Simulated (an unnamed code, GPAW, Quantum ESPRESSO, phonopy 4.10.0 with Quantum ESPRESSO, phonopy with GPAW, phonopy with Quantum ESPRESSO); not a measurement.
# Na3Sc (Fm-3m): frozen phonons in the unit cell

Is this structure of Na3Sc (Fm-3m) stable at the zone centre, and do the programs agree?

Method: DFT PBEsol, plane waves, GBRV ultrasoft pseudopotentials (first level), in Quantum ESPRESSO 7.5.

The structure was built from a prototype and need not be the compound's stable phase.

## (1) Set-up

The structure is cubic, space group Fm-3m (No. 225). The conventional cell has a = 8.053 Å, b = 8.053 Å, c = 8.053 Å, α = 90.00°, β = 90.00°, γ = 90.00°. Sc has 8 Na at 3.49 Å nearest. Nearest to Na lie 8 Na at 3.49 Å. Na has 4 Na at 3.49 Å and 4 Sc at 3.49 Å nearest. Farther neighbours are not listed.

As a file:

```cif
data_structure
_symmetry_space_group_name_H-M 'Fm-3m'
_symmetry_Int_Tables_number 225
_cell_length_a 8.0530
_cell_length_b 8.0530
_cell_length_c 8.0530
_cell_angle_alpha 90.000
_cell_angle_beta 90.000
_cell_angle_gamma 90.000
_cell_volume 522.24
loop_
_atom_site_label
_atom_site_type_symbol
_atom_site_symmetry_multiplicity
_atom_site_Wyckoff_symbol
_atom_site_fract_x
_atom_site_fract_y
_atom_site_fract_z
_atom_site_occupancy
Sc1 Sc 4 a 0.00000 0.00000 0.00000 1
Na1 Na 4 b 0.00000 0.50000 0.00000 1
Na2 Na 8 c 0.75000 0.25000 0.75000 1
```

## (2) A first look

A cheap run with smearing and empty bands tells whether the crystal has a gap, which sets the smearing width and the k meshes later on.

This step: DFT PBEsol, scalar-relativistic, plane waves, PAW; PAW set soft_1 (unnamed code).

input.yaml reads:

```yaml
crystal:
  lattice:
    - [-4.02649084, 0.0, 4.02649084]
    - [0.0, 4.02649084, 4.02649084]
    - [-4.02649084, 4.02649084, 0.0]
  atoms:
    - { symbol: Sc, position: [0.0, 0.0, 0.0] }
    - { symbol: Na, position: [0.5, 0.5, 0.5] }
    - { symbol: Na, position: [0.75, 0.75, 0.75] }
    - { symbol: Na, position: [0.25, 0.25, 0.25] }
kpoints:
  mp_grid: { grid: [4, 4, 4] }
hamiltonian:
  xc: pbesol
  pseudopotentials: { kind: paw, paw: { folder: soft_1 }, xc_functional: pbe }
scf:
  occupations: { method: gaussian, width: 0.1 }
output:
  forces: true
  stress: true
  eigenvalues: true
```

On the command line:

```
> dft run input.yaml --threads 4 --pin off --max-ram 9216MiB --backend cpu --events-out ev --progress --plain --runs-dir out
```

Numbers of over 12 decimals in the logs are rounded to 6 here.

Log:

```text
Engine: dft, aarch64-unknown-linux-gnu
Pseudopotentials: kind: paw
Pseudopotential: Sc, paw, valence charge 11, recommended cutoff 420 eV (normal), soft_1/Sc.paw
Pseudopotential: Na, paw, valence charge 9, recommended cutoff 420 eV (normal), soft_1/Na.paw
Functional definition: PBEsol
  exchange = pbesol_x
  correlation = pbesol_c
Crystal: 4 atoms, lattice volume = 130.560 Å³
Basis set: ecut = 420 eV, 2637 PW (Γ), exchange–correlation on 80×80×80 points (8 copies of the dense FFT grid, shifted against one another)
Bands: 23, of which v1, the nominal top of the filled ones, is band 19 counted from 1 (18 counted from 0)
Symmetry: 48 space group operations
Space group: Fm-3m (ITA 225), of the structure as read, at distance tolerance 5.1e-5 Å
k-points: 8 of 64
Non-local potential: Sc, projectors of the file, l = 0: 3, l = 1: 2, l = 2: 3, l = 3: 1
Non-local potential: Na, projectors of the file, l = 0: 3, l = 1: 2, l = 2: 1
[...]
E_smearing   = -0.038688  (= −TS)
  E_closure    = -0.000000  (closes the sum)
  Σ components = -6537.100058   (vs F -6537.100058, Δ=0.00e0)
--- Forces (eV/Å), atoms counted from 1 ---
  atom   1  Sc     0.00000000     0.00000000     0.00000000
  atom   2  Na    -0.00000000    -0.00000000     0.00000000
  atom   3  Na     0.00000000    -0.00000000     0.00000000
  atom   4  Na     0.00000000     0.00000000    -0.00000000
  max |Σ_I F_I| component: 2.89e-19 eV/Å
--- Stress (GPa, compression-positive) ---
       -0.543874      -0.000000      -0.000000
       -0.000000      -0.543874       0.000000
        0.000000       0.000000      -0.543874
  P = ⅓ Tr σ = -0.5439 GPa (-5.439 kbar)
--- Band table (eV; the first three rows and the last of 8) ---
  k-point 0: bands = [... 15 lower, -20.9535, -0.6843, 3.2704, 3.2704, 3.2704, 3.5860, 3.5860, 5.7290]
  k-point 1: bands = [... 15 lower, -20.9547, -0.2318, 2.7969, 3.3035, 3.3035, 3.5845, 3.5845, 4.1047]
  k-point 2: bands = [... 15 lower, -20.9570, 0.8410, 1.3634, 3.2375, 3.2375, 3.6041, 3.7593, 3.7593]
  k-point 7: bands = [... 15 lower, -20.9537, 1.8051, 2.1785, 2.2415, 2.2415, 3.6736, 3.7892, 3.8273]
[key lines of the parts left out:]
SCF converged after 10 iterations
Free energy (F): -6537.100058 eV
Fermi energy:    3.192890 eV
```

Wall time 0.69 s (4 threads of Arm Neoverse V2, shared host); peak memory 0.38 GiB; 2.1 s of CPU time.

Worked out from the results:

```
pressure          : -0.5439 GPa
volume per atom   : 32.64 Å³
gap on the k-mesh : 0 eV
```

No gap opens on this mesh, so smearing is kept; the start stands at -0.54 GPa.

## (3) The level's own cell, Quantum ESPRESSO PBEsol

A level has its own equilibrium cell, which is sought here; levels that aren't relaxed below take the first one's cell. Plane waves with GBRV ultrasoft potentials: the basis doesn't move with the atoms and converges with the cutoff.

This step: DFT PBEsol, plane waves, GBRV ultrasoft pseudopotentials (Quantum ESPRESSO 7.5).

relax.py reads:

```python
import os
import numpy as np
from ase.io import read, write
from ase.calculators.espresso import Espresso, EspressoProfile
from ase.constraints import FixSymmetry
from ase.optimize import BFGS
from ase.filters import FrechetCellFilter

def calculator(label):
    return Espresso(profile=EspressoProfile(command='mpirun -n 4 pw.x -nk 4', pseudo_dir=os.path.abspath('pseudo')), directory=label,
                    pseudopotentials={'Sc': 'Sc.upf', 'Na': 'Na.upf'}, kpts=(10, 10, 10),
                    input_data=dict(ecutwfc=61.0, ecutrho=366.0, occupations='smearing', smearing='fd', degauss=0.00735, conv_thr=1e-10,
                                    mixing_beta=0.7, electron_maxstep=200, tprnfor=True, tstress=True, disk_io='none'))

atoms = read('POSCAR')
atoms.set_constraint(FixSymmetry(atoms, symprec=1e-3))
atoms.calc = calculator('relax')
opt = BFGS(FrechetCellFilter(atoms), trajectory='relax.traj')
if not opt.run(fmax=0.002, steps=80):
    raise RuntimeError('relaxation not converged')
print('cell', atoms.cell.cellpar().round(4), 'volume per atom', round(atoms.get_volume() / len(atoms), 4))
```

POSCAR reads:

```
Sc Na
 1.0000000000000000
    -4.0264908400000001    0.0000000000000000    4.0264908400000001
     0.0000000000000000    4.0264908400000001    4.0264908400000001
    -4.0264908400000001    4.0264908400000001    0.0000000000000000
 Sc  Na 
   1   3
Direct
 -0.0000000000000000  0.0000000000000000 -0.0000000000000000
  0.5000000000000000  0.5000000000000000  0.5000000000000000
  0.7500000000000000  0.7500000000000000  0.7500000000000000
  0.2500000000000000  0.2500000000000000  0.2500000000000000
```

On the command line:

```
> python relax.py
```

Log:

```text
[clock times left out]
Step          Energy          fmax
BFGS:    0    -5164.760233        0.095960
BFGS:    1    -5164.760611        0.093676
BFGS:    2    -5164.766545        0.017939
BFGS:    3    -5164.766869        0.000318
cell [ 5.6256  5.6256  5.6256 60.     60.     60.    ] volume per atom 31.4727
```

Relaxation path:

```csv
step,energy less that of the first step (eV),volume (Å³)
1,0.0000,130.56
2,-0.0004,130.43
3,-0.0063,125.04
4,-0.0066,125.89
```

```csv
"conventional cell, symmetrised",before,after,change
a (Å),8.053,7.956,-1.2 %
b (Å),8.053,7.956,-1.2 %
c (Å),8.053,7.956,-1.2 %
volume (Å³/atom),32.64,31.47,-3.6 %
```

Final coordinates:

```
CELL_PARAMETERS angstrom
-3.97791 0.00000 3.97791
0.00000 3.97791 3.97791
-3.97791 3.97791 0.00000
ATOMIC_POSITIONS crystal
Sc 0.00000 0.00000 0.00000
Na 0.50000 0.50000 0.50000
Na 0.75000 0.75000 0.75000
Na 0.25000 0.25000 0.25000
```

Worked out from the results:

```yaml
volume_per_atom: 31.47 Å³
```

The cutoff is raised for this step, since the stress converges more slowly than the forces and a low one would shrink the cell.

## (4) Displaced cells, Quantum ESPRESSO PBEsol (own cell)

At the zone centre all cells move alike, so single atoms of the unit cell are moved, by 0.01 Å along the few directions that symmetry leaves unlike.

forces.py reads:

```python
import os
import numpy as np
from ase.io import read, write
from ase.calculators.espresso import Espresso, EspressoProfile
from glob import glob

def calculator(label):
    return Espresso(profile=EspressoProfile(command='mpirun -n 4 pw.x -nk 4', pseudo_dir=os.path.abspath('pseudo')), directory=label,
                    pseudopotentials={'Sc': 'Sc.upf', 'Na': 'Na.upf'}, kpts=(10, 10, 10),
                    input_data=dict(ecutwfc=45.0, ecutrho=270.0, occupations='smearing', smearing='fd', degauss=0.00735, conv_thr=1e-10,
                                    mixing_beta=0.7, electron_maxstep=200, tprnfor=True, tstress=False, disk_io='none'))

forces = []
for name in sorted(glob('POSCAR-*')):
    atoms = read(name, format='vasp')
    atoms.calc = calculator(name.replace('POSCAR', 'disp'))
    forces.append(atoms.get_forces())
    print(name, 'energy', round(atoms.get_potential_energy(), 6), 'eV  largest force', round(float(abs(forces[-1]).max()), 5), 'eV/A', flush=True)
np.save('forces.npy', np.array(forces))
```

POSCAR reads:

```
Sc Na
 1.0000000000000000
    -3.9779077999999983    0.0000000000000000    3.9779077999999979
     0.0000000000000000    3.9779077999999983    3.9779077999999983
    -3.9779077999999992    3.9779077999999988    0.0000000000000000
 Sc  Na 
   1   3
Direct
 -0.0000000000000000  0.0000000000000000 -0.0000000000000000
  0.4999999999999999  0.5000000000000000  0.5000000000000000
  0.7500000000000000  0.7499999999999999  0.7499999999999999
  0.2500000000000000  0.2500000000000000  0.2500000000000000
```

displace.py reads:

```python
import phonopy
from phonopy.interface.calculator import read_crystal_structure, write_supercells_with_displacements

cell, info = read_crystal_structure('POSCAR', interface_mode='vasp')
ph = phonopy.Phonopy(cell, supercell_matrix=[1, 1, 1], primitive_matrix='P')
ph.generate_displacements(distance=0.01)
write_supercells_with_displacements('vasp', ph.supercell, ph.supercells_with_displacements)
ph.save('phonopy_disp.yaml')
print(len(ph.supercells_with_displacements), 'displaced supercells of', len(ph.supercell), 'atoms')
```

On the command line:

```
> python displace.py
> python forces.py
```

Log:

```text
POSCAR-001 energy -5164.759097 eV  largest force 0.01367 eV/A
POSCAR-002 energy -5164.759138 eV  largest force 0.00786 eV/A
POSCAR-003 energy -5164.759123 eV  largest force 0.00994 eV/A
```

The largest force components lie between 0.0079 and 0.014 eV/Å. The forces are taken at 45 Ry, well under the cutoff of the relaxation, so they carry a larger basis error.

## (5) Force constants by phonopy, Quantum ESPRESSO PBEsol (own cell)

Forces over shifts give the constants, symmetry fills in the rest, and the drift of the forces is removed so that the acoustic modes vanish at Γ.

phonons.py reads:

```python
import numpy as np
import phonopy

ph = phonopy.load('phonopy_disp.yaml', produce_fc=False, is_nac=False)
f = np.load('forces.npy')
ph.forces = f - f.mean(axis=1, keepdims=True)
ph.produce_force_constants()
ph.symmetrize_force_constants()
ph.run_qpoints([[0, 0, 0]])
print('THz', np.round(ph.qpoints.frequencies[0], 3))
ph.set_irreps([0, 0, 0], degeneracy_tolerance=0.05)
ph.show_irreps()
```

On the command line:

```
> python phonons.py
```

Log:

```text
THz [-0.     0.     0.     3.595  3.595  3.595  4.     4.     4.     4.828
  4.828  4.828]

-------------------------------
  Irreducible representations
-------------------------------
q-point: [0. 0. 0.]
Point group: m-3m
Point group at q-point: m-3m

Original rotation matrices:

     1         2         3         4         5         6
 --------  --------  --------  --------  --------  --------
  1  0  0  -1  0  0   1  1  1  -1 -1 -1   0  1  0   0 -1  0
  0  1  0   0 -1  0   0  0 -1   0  0  1   1  0  0  -1  0  0
  0  0  1   0  0 -1  -1  0  0   1  0  0  -1 -1 -1   1  1  1

     7         8         9        10        11        12
 --------  --------  --------  --------  --------  --------
  0  0 -1   0  0  1   0  0  1   0  0 -1  -1  0  0   1  0  0
  1  1  1  -1 -1 -1  -1 -1 -1   1  1  1   0 -1  0   0  1  0
  0 -1  0   0  1  0   1  0  0  -1  0  0   1  1  1  -1 -1 -1

    13        14        15        16        17        18
 --------  --------  --------  --------  --------  --------
 -1 -1 -1   1  1  1   0 -1  0   0  1  0   0  0  1   0  0 -1
  0  0  1   0  0 -1  -1  0  0   1  0  0   0  1  0   0 -1  0
  0  1  0   0 -1  0   0  0 -1   0  0  1  -1 -1 -1   1  1  1

    19        20        21        22        23        24
 --------  --------  --------  --------  --------  --------
 -1  0  0   1  0  0  -1 -1 -1   1  1  1   0 -1  0   0  1  0
  0  0 -1   0  0  1   1  0  0  -1  0  0   1  1  1  -1 -1 -1
  0 -1  0   0  1  0   0  0  1   0  0 -1  -1  0  0   1  0  0

    25        26        27        28        29        30
 --------  --------  --------  --------  --------  --------
  1  0  0  -1  0  0   1  1  1  -1 -1 -1   0  1  0   0 -1  0
 -1 -1 -1   1  1  1   0 -1  0   0  1  0   0  0  1   0  0 -1
  0  1  0   0 -1  0   0  0 -1   0  0  1   1  0  0  -1  0  0

    31        32        33        34        35        36
 --------  --------  --------  --------  --------  --------
  0  0 -1   0  0  1  -1 -1 -1   1  1  1   0 -1  0   0  1  0
[...]
37        38        39        40        41        42
 --------  --------  --------  --------  --------  --------
[...]
43        44        45        46        47        48
 --------  --------  --------  --------  --------  --------
[...]
Transformation matrix:

-0.500  0.000 -0.500
 0.000  0.500  0.500
 0.500  0.500  0.000

Rotation matrices after transformation matrix:

     E         i        C4        S4       C4^2       sgh
 --------  --------  --------  --------  --------  --------
[...]
C4        S4       C4^2       sgh       C2        sgd
 --------  --------  --------  --------  --------  --------
[...]
C4^2       sgh       C2        sgd       C3        S6
 --------  --------  --------  --------  --------  --------
[...]
C2        sgd       C3        S6        C4        S4
 --------  --------  --------  --------  --------  --------
[...]
C3        S6        C2        sgd       C3        S6
 --------  --------  --------  --------  --------  --------
[...]
C4        S4        C3        S6        C4        S4
 --------  --------  --------  --------  --------  --------
[...]
0  1  0   0 -1  0   0  0  1   0  0 -1   0  0  1   0  0 -1
  1  0  0  -1  0  0   1  0  0  -1  0  0   0 -1  0   0  1  0

    C3        S6        C2        sgd       C3        S6
 --------  --------  --------  --------  --------  --------
  0 -1  0   0  1  0  -1  0  0   1  0  0   0 -1  0   0  1  0
  0  0  1   0  0 -1   0  0  1   0  0 -1   0  0 -1   0  0  1
 -1  0  0   1  0  0   0  1  0   0 -1  0   1  0  0  -1  0  0

    C2        sgd       C3        S6        C4        S4
 --------  --------  --------  --------  --------  --------
 -1  0  0   1  0  0   0  1  0   0 -1  0   1  0  0  -1  0  0
  0  0 -1   0  0  1   0  0 -1   0  0  1   0  0 -1   0  0  1
  0 -1  0   0  1  0  -1  0  0   1  0  0   0  1  0   0 -1  0

Character table:

  1 (  -0.000): T1u
    ( 3,   0.0) ( 3, 180.0) ( 1,   0.0) ( 1, 180.0) ( 1, 180.0) ( 1,   0.0)
    ( 1,   0.0) ( 1, 180.0) ( 1, 180.0) ( 1,   0.0) ( 1, 180.0) ( 1,   0.0)
    ( 1, 180.0) ( 1,   0.0) ( 1, 180.0) ( 1,   0.0) ( 0,   0.0) ( 0,   0.0)
    ( 1, 180.0) ( 1,   0.0) ( 0,   0.0) ( 0,   0.0) ( 1,   0.0) ( 1, 180.0)
    ( 0,   0.0) ( 0,   0.0) ( 1, 180.0) ( 1,   0.0) ( 0,   0.0) ( 0,   0.0)
    ( 1,   0.0) ( 1, 180.0) ( 0,   0.0) ( 0,   0.0) ( 1,   0.0) ( 1, 180.0)
    ( 0,   0.0) ( 0,   0.0) ( 1, 180.0) ( 1,   0.0) ( 0,   0.0) ( 0,   0.0)
    ( 1, 180.0) ( 1,   0.0) ( 0,   0.0) ( 0,   0.0) ( 1,   0.0) ( 1, 180.0)

  4 (   3.595): T1u
    ( 3,   0.0) ( 3, 180.0) ( 1,   0.0) ( 1, 180.0) ( 1, 180.0) ( 1,   0.0)
    ( 1,   0.0) ( 1, 180.0) ( 1, 180.0) ( 1,   0.0) ( 1, 180.0) ( 1,   0.0)
    ( 1, 180.0) ( 1,   0.0) ( 1, 180.0) ( 1,   0.0) ( 0,   0.0) ( 0,   0.0)
    ( 1, 180.0) ( 1,   0.0) ( 0,   0.0) ( 0,   0.0) ( 1,   0.0) ( 1, 180.0)
    ( 0,   0.0) ( 0,   0.0) ( 1, 180.0) ( 1,   0.0) ( 0,   0.0) ( 0,   0.0)
    ( 1,   0.0) ( 1, 180.0) ( 0,   0.0) ( 0,   0.0) ( 1,   0.0) ( 1, 180.0)
    ( 0,   0.0) ( 0,   0.0) ( 1, 180.0) ( 1,   0.0) ( 0,   0.0) ( 0,   0.0)
    ( 1, 180.0) ( 1,   0.0) ( 0,   0.0) ( 0,   0.0) ( 1,   0.0) ( 1, 180.0)

  7 (   4.000): T2g
[...]
10 (   4.828): T1u
    ( 3,   0.0) ( 3, 180.0) ( 1,   0.0) ( 1, 180.0) ( 1, 180.0) ( 1,   0.0)
    ( 1,   0.0) ( 1, 180.0) ( 1, 180.0) ( 1,   0.0) ( 1, 180.0) ( 1,   0.0)
    ( 1, 180.0) ( 1,   0.0) ( 1, 180.0) ( 1,   0.0) ( 0,   0.0) ( 0,   0.0)
    ( 1, 180.0) ( 1,   0.0) ( 0,   0.0) ( 0,   0.0) ( 1,   0.0) ( 1, 180.0)
    ( 0,   0.0) ( 0,   0.0) ( 1, 180.0) ( 1,   0.0) ( 0,   0.0) ( 0,   0.0)
    ( 1,   0.0) ( 1, 180.0) ( 0,   0.0) ( 0,   0.0) ( 1,   0.0) ( 1, 180.0)
    ( 0,   0.0) ( 0,   0.0) ( 1, 180.0) ( 1,   0.0) ( 0,   0.0) ( 0,   0.0)
    ( 1, 180.0) ( 1,   0.0) ( 0,   0.0) ( 0,   0.0) ( 1,   0.0) ( 1, 180.0)
```

Numbers from this step:

```
highest optical zone-centre mode (no LO-TO term) : 161.1 cm⁻¹
lowest optical zone-centre mode                  : 119.9 cm⁻¹
```

No LO-TO term; unit eigenvectors of the mass-weighted matrix. The modes at Γ (shares of kinetic energy by element, %):

```csv
mode,frequency (cm⁻¹),symmetry,Sc %,Na %
1,0.0,T1u,39,61
2,0.0,T1u,39,61
3,0.0,T1u,39,61
4,119.9,T1u,35,65
5,119.9,T1u,35,65
6,119.9,T1u,35,65
7,133.4,T2g,0,100
8,133.4,T2g,0,100
9,133.4,T2g,0,100
10,161.1,T1u,26,74
11,161.1,T1u,26,74
12,161.1,T1u,26,74
```

Displacements in mode 6 (119.9 cm⁻¹), the largest set to 1:
```
Sc1 -0.42 -0.04 -0.52
Na2  0.81  0.07  1.00
Na3  0.01  0.00  0.01
Na4  0.01  0.00  0.01
```

Displacements in mode 11 (161.1 cm⁻¹), the largest set to 1:
```
Sc1 -0.67  0.04  0.08
Na2 -0.70  0.04  0.08
Na3  1.00 -0.06 -0.12
Na4  1.00 -0.06 -0.12
```

The lowest optical mode at Γ lies at 120 cm⁻¹.

## (6) Relaxing the cell, GPAW LDA

A level has its own equilibrium cell, which is sought here; levels that aren't relaxed below take the first one's cell. Plane waves don't move with the atoms and converge with the cutoff; the PAW setups add fixed atomic parts.

This step: DFT LDA, scalar-relativistic, plane waves, GPAW PAW setups (GPAW 26.7.0).

relax.py reads:

```python
import os
import numpy as np
from ase.io import read, write
from gpaw import GPAW, PW, FermiDirac
from ase.constraints import FixSymmetry
from ase.optimize import BFGS
from ase.filters import FrechetCellFilter

def calculator(label):
    return GPAW(mode=PW(850), xc='LDA', kpts={'size': (10, 10, 10), 'gamma': True}, occupations=FermiDirac(0.1),
                convergence={'forces': 1e-4, 'density': 1e-7}, maxiter=200, txt=label + '.txt')

atoms = read('POSCAR')
atoms.set_constraint(FixSymmetry(atoms, symprec=1e-3))
atoms.calc = calculator('relax')
opt = BFGS(FrechetCellFilter(atoms), trajectory='relax.traj')
if not opt.run(fmax=0.002, steps=80):
    raise RuntimeError('relaxation not converged')
print('cell', atoms.cell.cellpar().round(4), 'volume per atom', round(atoms.get_volume() / len(atoms), 4))
```

POSCAR is that of step 4.

On the command line:

```
> mpirun -n 4 gpaw python relax.py
```

Log:

```text
[clock times left out]
Step          Energy          fmax
BFGS:    0       -7.789764        0.195296
BFGS:    1       -7.791376        0.190045
BFGS:    2       -7.818514        0.015761
BFGS:    3       -7.818685        0.001064
cell [ 5.4922  5.4922  5.4922 60.     60.     60.    ] volume per atom 29.2857
cell [ 5.4922  5.4922  5.4922 60.     60.     60.    ] volume per atom 29.2857
cell [ 5.4922  5.4922  5.4922 60.     60.     60.    ] volume per atom 29.2857
cell [ 5.4922  5.4922  5.4922 60.     60.     60.    ] volume per atom 29.2857
```

Relaxation path:

```csv
step,energy less that of the first step (eV),volume (Å³)
1,0.0000,125.89
2,-0.0016,125.63
3,-0.0288,116.47
4,-0.0289,117.14
```

```csv
"conventional cell, symmetrised",before,after,change
a (Å),7.956,7.767,-2.4 %
b (Å),7.956,7.767,-2.4 %
c (Å),7.956,7.767,-2.4 %
volume (Å³/atom),31.47,29.29,-6.9 %
```

The relaxed structure:

```
CELL_PARAMETERS angstrom
-3.88355 0.00000 3.88355
0.00000 3.88355 3.88355
-3.88355 3.88355 0.00000
ATOMIC_POSITIONS crystal
Sc 0.00000 0.00000 0.00000
Na 0.50000 0.50000 0.50000
Na 0.75000 0.75000 0.75000
Na 0.25000 0.25000 0.25000
```

Numbers from this step:

```yaml
volume_per_atom: 29.29 Å³
```

Its volume is 6.9 % below that of the first level. The cutoff is raised for this step, since the stress converges more slowly than the forces and a low one would shrink the cell.

[end of part 1 of 2]

[Host names and launcher messages were left out of these logs when they were recorded.]

[Logs are printed without paths, hosts, clocks, repeated set-up lines and the standing remarks that a program may print on its own settings, such as how far it seeks lower states.]

[Hosts, paths, dates, database ids (printed as entryN), source tags and the programs' standing remarks are cut or masked in the printed files.]
